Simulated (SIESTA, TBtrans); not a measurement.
# 19 atomic layers of Si(001) between CoSi2(001) leads (relaxed at zero bias, lead layers held): electron transport, part 2 of 3

Which level of theory is enough for the transmission of 19 atomic layers of Si(001) between CoSi2(001) leads (relaxed at zero bias, lead layers held)? The current runs along the third cell vector; the first and last atoms are layers of the leads.

SIESTA 5.4.2 and TBtrans 5.4.2; PBE, numerical atomic orbitals (DZP), PseudoDojo norm-conserving files converted to PSML; other levels are named step by step (the session's first sound run).

So far. Step 2 (Relaxing the channel): The path lists 10 of the run's 14 geometries, picked evenly, with step numbers rebuilt afterwards that can be off by one. From the first geometry to the last the energy changes by -0.490 eV. Step 3 (The electrode): SIESTA lists orbital radii in bohr. The longest on the lead's atoms, 6.84 bohr, is 3.62 Å, so two such orbitals overlap up to 7.24 Å; the nearest atoms of layers two apart are 12.30 Å apart.

### Step 4. The junction at zero bias, case PBE, DZP, periodic

This step: PBE, numerical atomic orbitals (DZP), PseudoDojo norm-conserving files converted to PSML; periodic run of the junction (SIESTA 5.4.2).

System of this step: 19 atomic layers of Si(001) between CoSi2(001) leads as built, then relaxed. The cell holds 57 atoms: 12 Co and 45 Si. Cell: a = 3.818 Å, b = 3.818 Å, c = 60.199 Å, α = 90.0°, β = 90.0°, γ = 90.0°. Regions: left electrode layer, 12 atoms (4 Co and 8 Si); scattering region, 33 atoms (4 Co and 29 Si); right electrode layer, 12 atoms (4 Co and 8 Si). The structure's axis is c.

The junction runs as a periodic cell, and its Hamiltonian is saved for the transmission.

Contents of DEV.fdf:

```
SystemLabel DEV
NumberOfAtoms 57
NumberOfSpecies 2
%block ChemicalSpeciesLabel
  1 27 Co
  2 14 Si
%endblock ChemicalSpeciesLabel
LatticeConstant 1.0 Ang
%block LatticeVectors
  3.818377 0.000000 0.000000
  0.000000 3.818377 0.000000
  0.000000 0.000000 60.198500
%endblock LatticeVectors
AtomicCoordinatesFormat Ang
%block AtomicCoordinatesAndAtomicSpecies
  0.000000 0.000000 0.675000 1
  1.909188 0.000000 2.025000 2
  0.000000 1.909188 2.025000 2
  1.909188 1.909188 3.375000 1
  1.909188 0.000000 4.725000 2
  0.000000 1.909188 4.725000 2
  0.000000 0.000000 6.075000 1
  1.909188 0.000000 7.425000 2
  0.000000 1.909188 7.425000 2
  1.909188 1.909188 8.775000 1
  1.909188 0.000000 10.125000 2
  0.000000 1.909188 10.125000 2
  0.000043 0.000040 11.465716 1
  1.909208 0.000013 12.762806 2
  0.000010 1.909205 12.787479 2
  1.909204 1.909206 14.169964 1
  1.909204 0.000015 15.332361 2
  0.000013 1.909183 15.548463 2
  0.000004 -0.000019 17.059104 2
  1.909190 -0.000002 18.497196 2
  1.909189 1.909188 19.861544 2
  0.000001 1.909188 21.215971 2
  -0.000002 -0.000000 22.576606 2
  1.909186 0.000000 23.938925 2
  1.909186 1.909189 25.305909 2
  -0.000003 1.909194 26.678653 2
  -0.000004 0.000001 28.053801 2
  1.909181 0.000002 29.431477 2
  1.909185 1.909191 30.809341 2
  -0.000002 1.909190 32.185273 2
  -0.000001 0.000001 33.559537 2
  1.909189 0.000001 34.928525 2
  1.909188 1.909190 36.291746 2
  -0.000000 1.909188 37.650867 2
  0.000000 -0.000000 39.003804 2
  1.909189 0.000006 40.366170 2
  1.909192 1.909194 41.803018 2
  1.909198 0.000006 43.516015 2
  0.000006 1.909192 43.302862 2
  0.000013 0.000003 44.674813 1
  1.909203 0.000017 46.083587 2
  0.000018 1.909194 46.057112 2
  1.909198 1.909201 47.385152 1
  1.909196 0.000018 48.744287 2
  0.000013 1.909178 48.735397 2
  0.000000 0.000000 50.073500 1
  1.909188 0.000000 51.423500 2
  0.000000 1.909188 51.423500 2
  1.909188 1.909188 52.773500 1
  1.909188 0.000000 54.123500 2
  0.000000 1.909188 54.123500 2
  0.000000 0.000000 55.473500 1
  1.909188 0.000000 56.823500 2
  0.000000 1.909188 56.823500 2
  1.909188 1.909188 58.173500 1
  1.909188 0.000000 59.523500 2
  0.000000 1.909188 59.523500 2
%endblock AtomicCoordinatesAndAtomicSpecies
XC.Functional GGA
XC.Authors PBE
PAO.BasisSize DZP
PAO.EnergyShift 0.01 Ry
PAO.SplitNorm 0.15
Mesh.Cutoff 300 Ry
ElectronicTemperature 300 K
Spin non-polarized
MaxSCFIterations 200
SCF.MustConverge true
SCF.DM.Tolerance 0.0001
SCF.H.Tolerance 0.001 eV
SCF.Mixer.Method Pulay
SCF.Mixer.Weight 0.05
SCF.Mixer.History 10
WriteMullikenPop 1
%block kgrid.MonkhorstPack
  6 0 0 0.0
  0 6 0 0.0
  0 0 2 0.0
%endblock kgrid.MonkhorstPack
%block TS.Elecs
  Left
  Right
%endblock TS.Elecs
%block TS.Elec.Left
  HS ELEC.TSHS
  DM-init bulk
  chemical-potential Left
  semi-inf-direction -A3
  electrode-position 1
  bulk true
  Eta 0.0001 eV
  Out-of-core false
  tbt.Out-of-core false
%endblock TS.Elec.Left
%block TS.Elec.Right
  HS ELEC.TSHS
  DM-init bulk
  chemical-potential Right
  semi-inf-direction +A3
  electrode-position end -1
  bulk true
  Eta 0.0001 eV
  Out-of-core false
  tbt.Out-of-core false
%endblock TS.Elec.Right
%block TS.ChemPots
  Left
  Right
%endblock TS.ChemPots
%block TS.ChemPot.Left
  mu V/2
  contour.eq
    begin
      C-Left
      T-Left
    end
%endblock TS.ChemPot.Left
%block TS.Contour.C-Left
  part circle
  from -120.0 eV + V/2 to -10 kT + V/2
  points 40
  method g-legendre
%endblock TS.Contour.C-Left
%block TS.Contour.T-Left
  part tail
  from prev to inf
  points 10
  method g-fermi
%endblock TS.Contour.T-Left
%block TS.ChemPot.Right
  mu -V/2
  contour.eq
    begin
      C-Right
      T-Right
    end
%endblock TS.ChemPot.Right
%block TS.Contour.C-Right
  part circle
  from -120.0 eV - V/2 to -10 kT - V/2
  points 40
  method g-legendre
%endblock TS.Contour.C-Right
%block TS.Contour.T-Right
  part tail
  from prev to inf
  points 10
  method g-fermi
%endblock TS.Contour.T-Right
TS.Elecs.Neglect.Principal true
TS.Contours.Eq.Pole 2.5 eV
%block TS.Contours.nEq
  neq
%endblock TS.Contours.nEq
%block TS.Contour.nEq.neq
  part line
  from -|V|/2 - 5 kT to |V|/2 + 5 kT
  delta 0.02 eV
  method mid-rule
%endblock TS.Contour.nEq.neq
SaveElectrostaticPotential true
DM.UseSaveDM true
SolutionMethod diagon
TS.HS.Save true
```

Run with:

```console
OMP_NUM_THREADS=1 mpirun -n 4 siesta DEV.fdf > periodic.scf0.out
```

Log:

```text
[set-up: chosen lines alone; mixer, timer, moment and ruler lines and repeats of a warning are left out throughout]
                           *  WELCOME TO SIESTA  *
reinit: Reading from file DEV.fdf
reinit: System Label: DEV
Semicore shell(s) with  8 electrons included in the valence for Co
# WARNING: This information might be incomplete!
siesta: System type = bulk
initatomlists: Number of atoms, orbitals, and projectors:     57   813  1026
redata: Spin configuration                          = none
redata: Mesh Cutoff                                 =   300.0000 Ry
redata: Max. number of SCF Iter                     =      200
Total number of electrons:   384.000000
siesta: k-grid: Number of k-points = 46
Attempting to read DM from file... Failed...
InitMesh: MESH = 40 x 40 x 640 = 1024000
InitMesh: Mesh cutoff (required, used) =   300.000   303.294 Ry
[...]
iscf     Eharris(eV)        E_KS(eV)     FreeEng(eV)     dDmax    Ef(eV) dHmax(eV)
   scf:    1   -53943.072735   -54801.272754   -54801.347155  1.726290 -3.584114117.102863
   scf:    2    75679.112130   -12930.986923   -12931.048753  0.752305 -4.455694**********
   scf:    3   -54565.942089   -55071.122231   -55071.156993  0.876521 -4.117893 45.901379
   scf:    4   -55060.489042   -55093.922630   -55093.962125  0.120308 -4.141262 36.421191
   scf:    5   -55136.968395   -55126.534922   -55126.564005  0.042692 -4.302190 26.211697
   scf:    6   -55098.664839   -55124.080008   -55124.110557  0.035869 -4.335513 35.911839
   scf:    7   -55147.949436   -55144.292495   -55144.324310  0.055530 -4.456216  7.668079
   scf:    8   -55148.977362   -55148.108624   -55148.141049  0.029384 -4.521343  2.431666
   scf:    9   -55148.314614   -55148.241451   -55148.273895  0.010076 -4.518731  2.351520
   scf:   10   -55148.466364   -55148.367979   -55148.400372  0.009063 -4.514742  2.122573
   scf:   11   -55148.948276   -55148.674949   -55148.707495  0.028057 -4.492617  0.897076
   scf:   12   -55148.931276   -55148.807135   -55148.839870  0.016159 -4.480499  0.512444
   scf:   13   -55149.009840   -55148.913518   -55148.946431  0.014791 -4.472857  0.577210
   scf:   14   -55149.042499   -55148.980373   -55149.013491  0.013285 -4.464759  0.450438
   scf:   15   -55149.039985   -55149.010792   -55149.043945  0.007124 -4.462133  0.312519
   scf:   16   -55149.093298   -55149.053738   -55149.087100  0.014806 -4.455499  0.298882
   scf:   17   -55149.082808   -55149.069533   -55149.103035  0.011163 -4.451538  0.094748
   scf:   18   -55149.073455   -55149.071685   -55149.105257  0.004324 -4.449593  0.041855
   scf:   19   -55149.072105   -55149.071924   -55149.105517  0.000927 -4.448964  0.023338
   scf:   20   -55149.072306   -55149.072142   -55149.105721  0.000757 -4.448426  0.017585
   scf:   21   -55149.072219   -55149.072182   -55149.105751  0.000093 -4.448255  0.011121
   scf:   22   -55149.072296   -55149.072242   -55149.105797  0.000249 -4.447902  0.021492
   scf:   23   -55149.072342   -55149.072295   -55149.105832  0.000160 -4.447604  0.013206
   scf:   24   -55149.072340   -55149.072318   -55149.105846  0.000112 -4.447472  0.009317
   scf:   25   -55149.072382   -55149.072351   -55149.105865  0.000105 -4.447212  0.007105
   scf:   26   -55149.072404   -55149.072379   -55149.105881  0.000364 -4.446859  0.006090
   scf:   27   -55149.072417   -55149.072399   -55149.105888  0.000104 -4.446670  0.003240
   scf:   28   -55149.072411   -55149.072405   -55149.105890  0.000035 -4.446567  0.002613
   scf:   29   -55149.072418   -55149.072412   -55149.105892  0.000071 -4.446503  0.001093
   scf:   30   -55149.072416   -55149.072414   -55149.105892  0.000018 -4.446475  0.000986
SCF Convergence by DM+H criterion
max |DM_out - DM_in|         :     0.0000184094
max |H_out - H_in|      (eV) :     0.0009855286
SCF cycle converged after 30 iterations
[...]
siesta: E_KS(eV) =           -55149.0724
[...]
Max    0.399930    constrained
[...]
siesta: Final energy (eV):
siesta:  Band Struct. =   -9458.301411
siesta:       Kinetic =   24103.881143
siesta:       Hartree =  300611.889694
siesta:         Edftu =       0.000000
siesta:       Eso     =       0.000000
siesta:    Ext. field =       0.000000
siesta:         Exch. =  -10421.551829
siesta:         Corr. =    -668.293190
siesta:     Bulk bias =       0.000000
siesta:   Exch.-corr. =  -11089.845019
siesta:  Ion-electron = -625881.656508
siesta:       Ion-ion =  257106.658277
siesta:       Ekinion =       0.000000
siesta: D3 dispersion =       0.000000
siesta:         Total =  -55149.072414
siesta:         Fermi =      -4.446475
[...]
WARNING: BASIS_ENTHALPY and BASIS_HARRIS_ENTHALPY files are deprecated. They will be removed in future releases.
[...]
Job completed
Job completed
```

Wall time 18 min (4 MPI ranks of Arm Neoverse V1, shared host); peak memory 1.6 GiB.

This step gave:

```yaml
free_energy: -55149.1059 eV
fermi_energy: -4.446 eV
orbitals: 813
lead_step: -0.01661 eV
```

This run is periodic; the leads' self-energies come in only at the next step. Counted from each run's Fermi level, the end layer's on-site energies lie 0.017 eV from those of the bulk electrode, a small step on average. The largest force on an atom between the electrode layers is 0.40 eV/Å.

### Step 5. T(E) at 0 V, case PBE, DZP, periodic

This step: PBE, numerical atomic orbitals (DZP), PseudoDojo norm-conserving files converted to PSML; Hamiltonian of the periodic cell between leads' self-energies (TBtrans 5.4.2).

With the Hamiltonian fixed, the transmission follows on an energy grid along the real axis; no further self-consistency is needed.

Contents of TBT.fdf:

```
TS.Voltage 0 eV
TBT.HS DEV.TSHS
%block TBT.k
  8 0 0 0.0
  0 8 0 0.0
  0 0 1 0.0
%endblock TBT.k
%block TBT.Contour.line
  from -1.02 eV to 1.02 eV
  delta 0.04 eV
  method mid-rule
%endblock TBT.Contour.line
TBT.T.Bulk true
TBT.DOS.Gf true
TBT.T.Eig 3
TBT.Elecs.Eta 0.0001 eV
%include DEV.fdf
```

Run with:

```console
OMP_NUM_THREADS=1 mpirun -n 4 tbtrans TBT.fdf > periodic.tbt0.out
```

Log:

```text
[set-up: chosen lines alone; mixer, timer, moment and ruler lines and repeats of a warning are left out throughout]
                           *  WELCOME TO TBtrans  *
reinit: Reading from file TBT.fdf
reinit: System Label: DEV
tbt: Number of transport k-points = 34
tbt: Electronic temperature (reference)             =  300.0000 K
tbt: No applied bias
tbt:           >> Electrodes <<
tbt: >> Left
tbt:   Chemical shift                               =    0.000000 eV
tbt:   Electronic temperature                       =  300.000000 K
tbt:   Electrode self-energy imaginary Eta          =  0.1000E-03 eV
tbt: >> Right
tbt:   Chemical shift                               =    0.000000 eV
tbt:   Electronic temperature                       =  300.000000 K
tbt:   Electrode self-energy imaginary Eta          =  0.1000E-03 eV
ts:              >> TBtrans contour <<
 Left principal cell is perfect!
 Right principal cell is perfect!
Region (33): [A]-device
  [ 13 -- 45 ]
  [ 1 -- 12 ]
  [ 13 -- 19 ]
  [ 46 -- 57 ]
  [ 38 -- 45 ]
Region (5): [TRI] device region
tbt: [memory] sum of electrode and sparse: 30.974 MB
tbt: Estimated file size of DEV.TBT.nc: 5.427 MB
[...]
Currents (ensure entire Fermi function window):
Left -> Right, V [V] / I [A]:  0.00000     V /  0.00000     A
Left -> Right, V [V] / P [W]:  0.00000     V /  0.00000     W
```

It took 3.4 min on 4 MPI ranks; peak memory 0.32 GiB.

This step gave:

```yaml
transmission_at_the_fermi_level: 5.41e-4
open_channels_of_the_lead: 1.296
conductance: 4.77e-4 G₀
conductance_per_area: 2.53e11 S/m²
```

One spin. The transmission by energy, zero at the Fermi level:

energy (eV), log10 transmission and a bar from the least value:
```
   -1.000       -0.6 ##############################
   -0.960       -0.6 ##############################
   -0.920       -0.6 ##############################
   -0.880       -0.6 ##############################
   -0.800       -0.7 #############################
   -0.720       -1.0 ##########################
   -0.640       -1.1 #########################
   -0.600       -1.2 #########################
   -0.520       -1.1 ##########################
   -0.440       -1.4 ######################
   -0.360       -2.1 ################
   -0.320       -2.3 ##############
   -0.240       -2.8 #########
   -0.160       -3.1 ######
   -0.120       -3.2 #####
   -0.040       -3.4 ####
    0.000       -3.3 #####
    0.040       -3.4 ####
    0.120       -3.2 #####
    0.160       -3.1 ######
    0.240       -3.1 #######
    0.320       -3.4 ####
    0.360       -1.9 ##################
    0.440       -3.0 #######
    0.520       -3.3 #####
    0.600       -3.8 
    0.640       -2.0 ################
    0.720       -1.8 ###################
    0.800       -3.2 ######
    0.880       -3.5 ###
    0.920       -3.4 ####
    1.000       -2.3 ##############
```

At the mean Fermi level; k in fractions of b1, b2. Transmission by k:

```csv
k1,k2,weight,t
-0.375,0,0.03125,0.004599
-0.25,0,0.03125,4.77e-4
-0.125,0,0.03125,0.001823
0,0,0.01562,0.006447
0.5,0,0.01562,2.80e-13
-0.375,0.125,0.03125,2.06e-6
-0.25,0.125,0.03125,6.87e-5
-0.125,0.125,0.03125,9.32e-4
0,0.125,0.03125,0.001862
0.125,0.125,0.03125,9.32e-4
0.25,0.125,0.03125,6.87e-5
0.375,0.125,0.03125,2.06e-6
0.5,0.125,0.03125,1.39e-11
-0.375,0.25,0.03125,2.33e-11
-0.25,0.25,0.03125,0.001264
-0.125,0.25,0.03125,6.73e-5
0,0.25,0.03125,5.54e-4
0.125,0.25,0.03125,6.73e-5
0.25,0.25,0.03125,0.001264
0.375,0.25,0.03125,2.33e-11
0.5,0.25,0.03125,6.80e-15
-0.375,0.375,0.03125,8.60e-16
-0.25,0.375,0.03125,2.19e-12
-0.125,0.375,0.03125,2.27e-6
0,0.375,0.03125,1.02e-4
0.125,0.375,0.03125,2.27e-6
0.25,0.375,0.03125,2.19e-12
0.375,0.375,0.03125,8.60e-16
0.5,0.375,0.03125,2.04e-16
-0.375,0.5,0.03125,2.46e-16
-0.25,0.5,0.03125,8.03e-15
-0.125,0.5,0.03125,4.80e-13
0,0.5,0.01562,2.15e-13
0.5,0.5,0.01562,1.70e-16
```

Mulliken DOS an atom, one spin over height of the atomic layer and energy from the Fermi level.

Ten even steps from '_' (0.00 states/eV) to '@' (1.81 states/eV), each cell a mean:
```
________________________________________________________
________________________________________________________
________________________________________________________
________________________________________________________
______________________________________::--++++##@@--==__
________________________________________________________
________________________________________________________
________________________________________________________
____________________________________________________..__
________________________________________________________
..__......__________________________________________..__
..____..____________________________________________..__
..__________________________________________________..__
..__________________________________________________..__
..__..__________________________________________..__::__
::__..__________________________________________..__::__
::__..__________________________________________..__--__
--__::__________________________________________::__==__
==__::__________________________________________::__==__
--__::__________________________________________==..++..
::__::__________________________________________::__::__
==__::__________________________________________--..##__
```
Columns: height of the atomic layer (Å) from 11.5 to 48.7 (not evenly spaced); rows upwards: energy from the Fermi level (eV) from -1 to 1.

One spin. Table of open channels of the lead by energy, zero at the Fermi level:

energy (eV), open channels of the lead and a bar from the least value:
```
   -1.000       1.95 #####################
   -0.920       1.70 #################
   -0.880       1.64 ################
   -0.800       1.89 ####################
   -0.720       2.51 ##############################
   -0.640       1.92 ####################
   -0.600       2.42 #############################
   -0.520       2.29 ##########################
   -0.440       2.17 ########################
   -0.360       1.92 ####################
   -0.320       1.80 ##################
   -0.240       1.86 ###################
   -0.160       1.61 ###############
   -0.120       1.60 ###############
   -0.040       1.30 ##########
    0.000       1.30 ##########
    0.040       1.30 ##########
    0.120       1.17 ########
    0.160       1.17 ########
    0.240       1.23 #########
    0.320       1.30 ##########
    0.360       1.30 ##########
    0.440       1.05 ######
    0.520       0.92 ####
    0.600       0.80 ##
    0.640       0.81 ##
    0.720       0.81 ##
    0.800       0.75 #
    0.880       0.75 #
    0.920       0.69 
    1.000       0.69
```

One spin; device region. The density of states, device by energy, zero at the Fermi level; read off at these points:

```csv
energy (eV),"density of states, device (states/eV)"
-1.000,7.60
-0.960,5.24
-0.880,4.19
-0.840,4.48
-0.800,4.86
-0.760,7.62
-0.720,5.85
-0.680,5.35
-0.640,5.05
-0.560,4.10
-0.520,3.88
-0.440,4.03
-0.400,3.58
-0.360,2.79
-0.280,2.59
-0.240,2.44
-0.200,2.32
-0.120,2.08
-0.080,2.03
-0.040,2.10
0.000,4.14
0.040,3.33
0.080,2.14
0.120,2.05
0.200,2.17
0.240,2.16
0.280,1.99
0.360,2.64
0.400,1.40
0.440,1.31
0.520,1.13
0.560,4.59
0.600,23.5
0.640,1.61
0.680,1.76
0.720,1.70
0.800,0.891
0.840,0.945
0.880,1.19
0.960,1.53
1.000,1.37
```

The eigenchannel transmission by energy, zero at the Fermi level:

```csv
energy (eV),channel 1,channel 2,channel 3
-1.000,0.174,0.0723,0.0105
-0.920,0.165,0.0776,0.00975
-0.880,0.154,0.0746,0.0105
-0.800,0.107,0.0691,0.0170
-0.720,0.0725,0.0167,0.00887
-0.640,0.0701,0.0104,0.00720
-0.600,0.0516,0.00987,0.00765
-0.520,0.0715,0.0128,0.00481
-0.440,0.0275,0.0112,0.00148
-0.360,0.00549,0.00250,5.8e-4
-0.320,0.00279,0.00130,3.9e-4
-0.240,9.5e-4,4.7e-4,2.0e-4
-0.160,4.4e-4,2.2e-4,1.1e-4
-0.120,3.4e-4,1.7e-4,8.2e-5
-0.040,2.7e-4,1.0e-4,4.8e-5
0.000,4.2e-4,8.1e-5,3.8e-5
0.040,3.2e-4,6.7e-5,3.0e-5
0.120,5.2e-4,4.8e-5,2.0e-5
0.160,7.0e-4,4.0e-5,1.6e-5
0.240,7.7e-4,3.1e-5,9.9e-6
0.320,3.6e-4,3.1e-5,1.4e-5
0.360,0.0124,2.9e-5,1.2e-5
0.440,9.2e-4,2.2e-5,9.7e-6
0.520,5.0e-4,1.9e-5,7.8e-6
0.600,1.3e-4,1.7e-5,6.2e-6
0.640,0.00899,4.1e-5,5.8e-6
0.720,0.0169,2.1e-5,5.1e-6
0.800,6.2e-4,1.7e-5,4.5e-6
0.880,2.8e-4,2.3e-5,4.4e-6
0.920,2.8e-4,1.2e-4,4.1e-6
1.000,0.00473,9.4e-6,3.8e-6
```

The conductance is 4.8e-4 G0. That is a thermal mean; T at the Fermi level itself gives 5.4e-4 G0, and T(E) is not smooth near it. The largest eigenchannels at the Fermi level pass 4.2e-4, 8.1e-5 and 3.8e-5 (means over the transverse mesh). By hand: With G0 = 2e²/h = 77.48 µS, G = 4.8e-4 × 77.48 µS = 0.0370 µS, a resistance of 27.1 MΩ a cell. Per area that is a resistance of 3.95 Ω µm². The largest transmission lies at normal incidence, 0.0064.

[end of part 2 of 3]

[Logs are printed without paths, hosts, clocks, repeated set-up lines and the standing remarks that a program may print on its own settings, such as how far it seeks lower states.]

[Hosts, paths, dates, database ids (printed as entryN), source tags and the programs' standing remarks are cut or masked in the printed files.]

[The hand estimate by Mott's formula is printed only where it lies within 25 % of the full integral.]
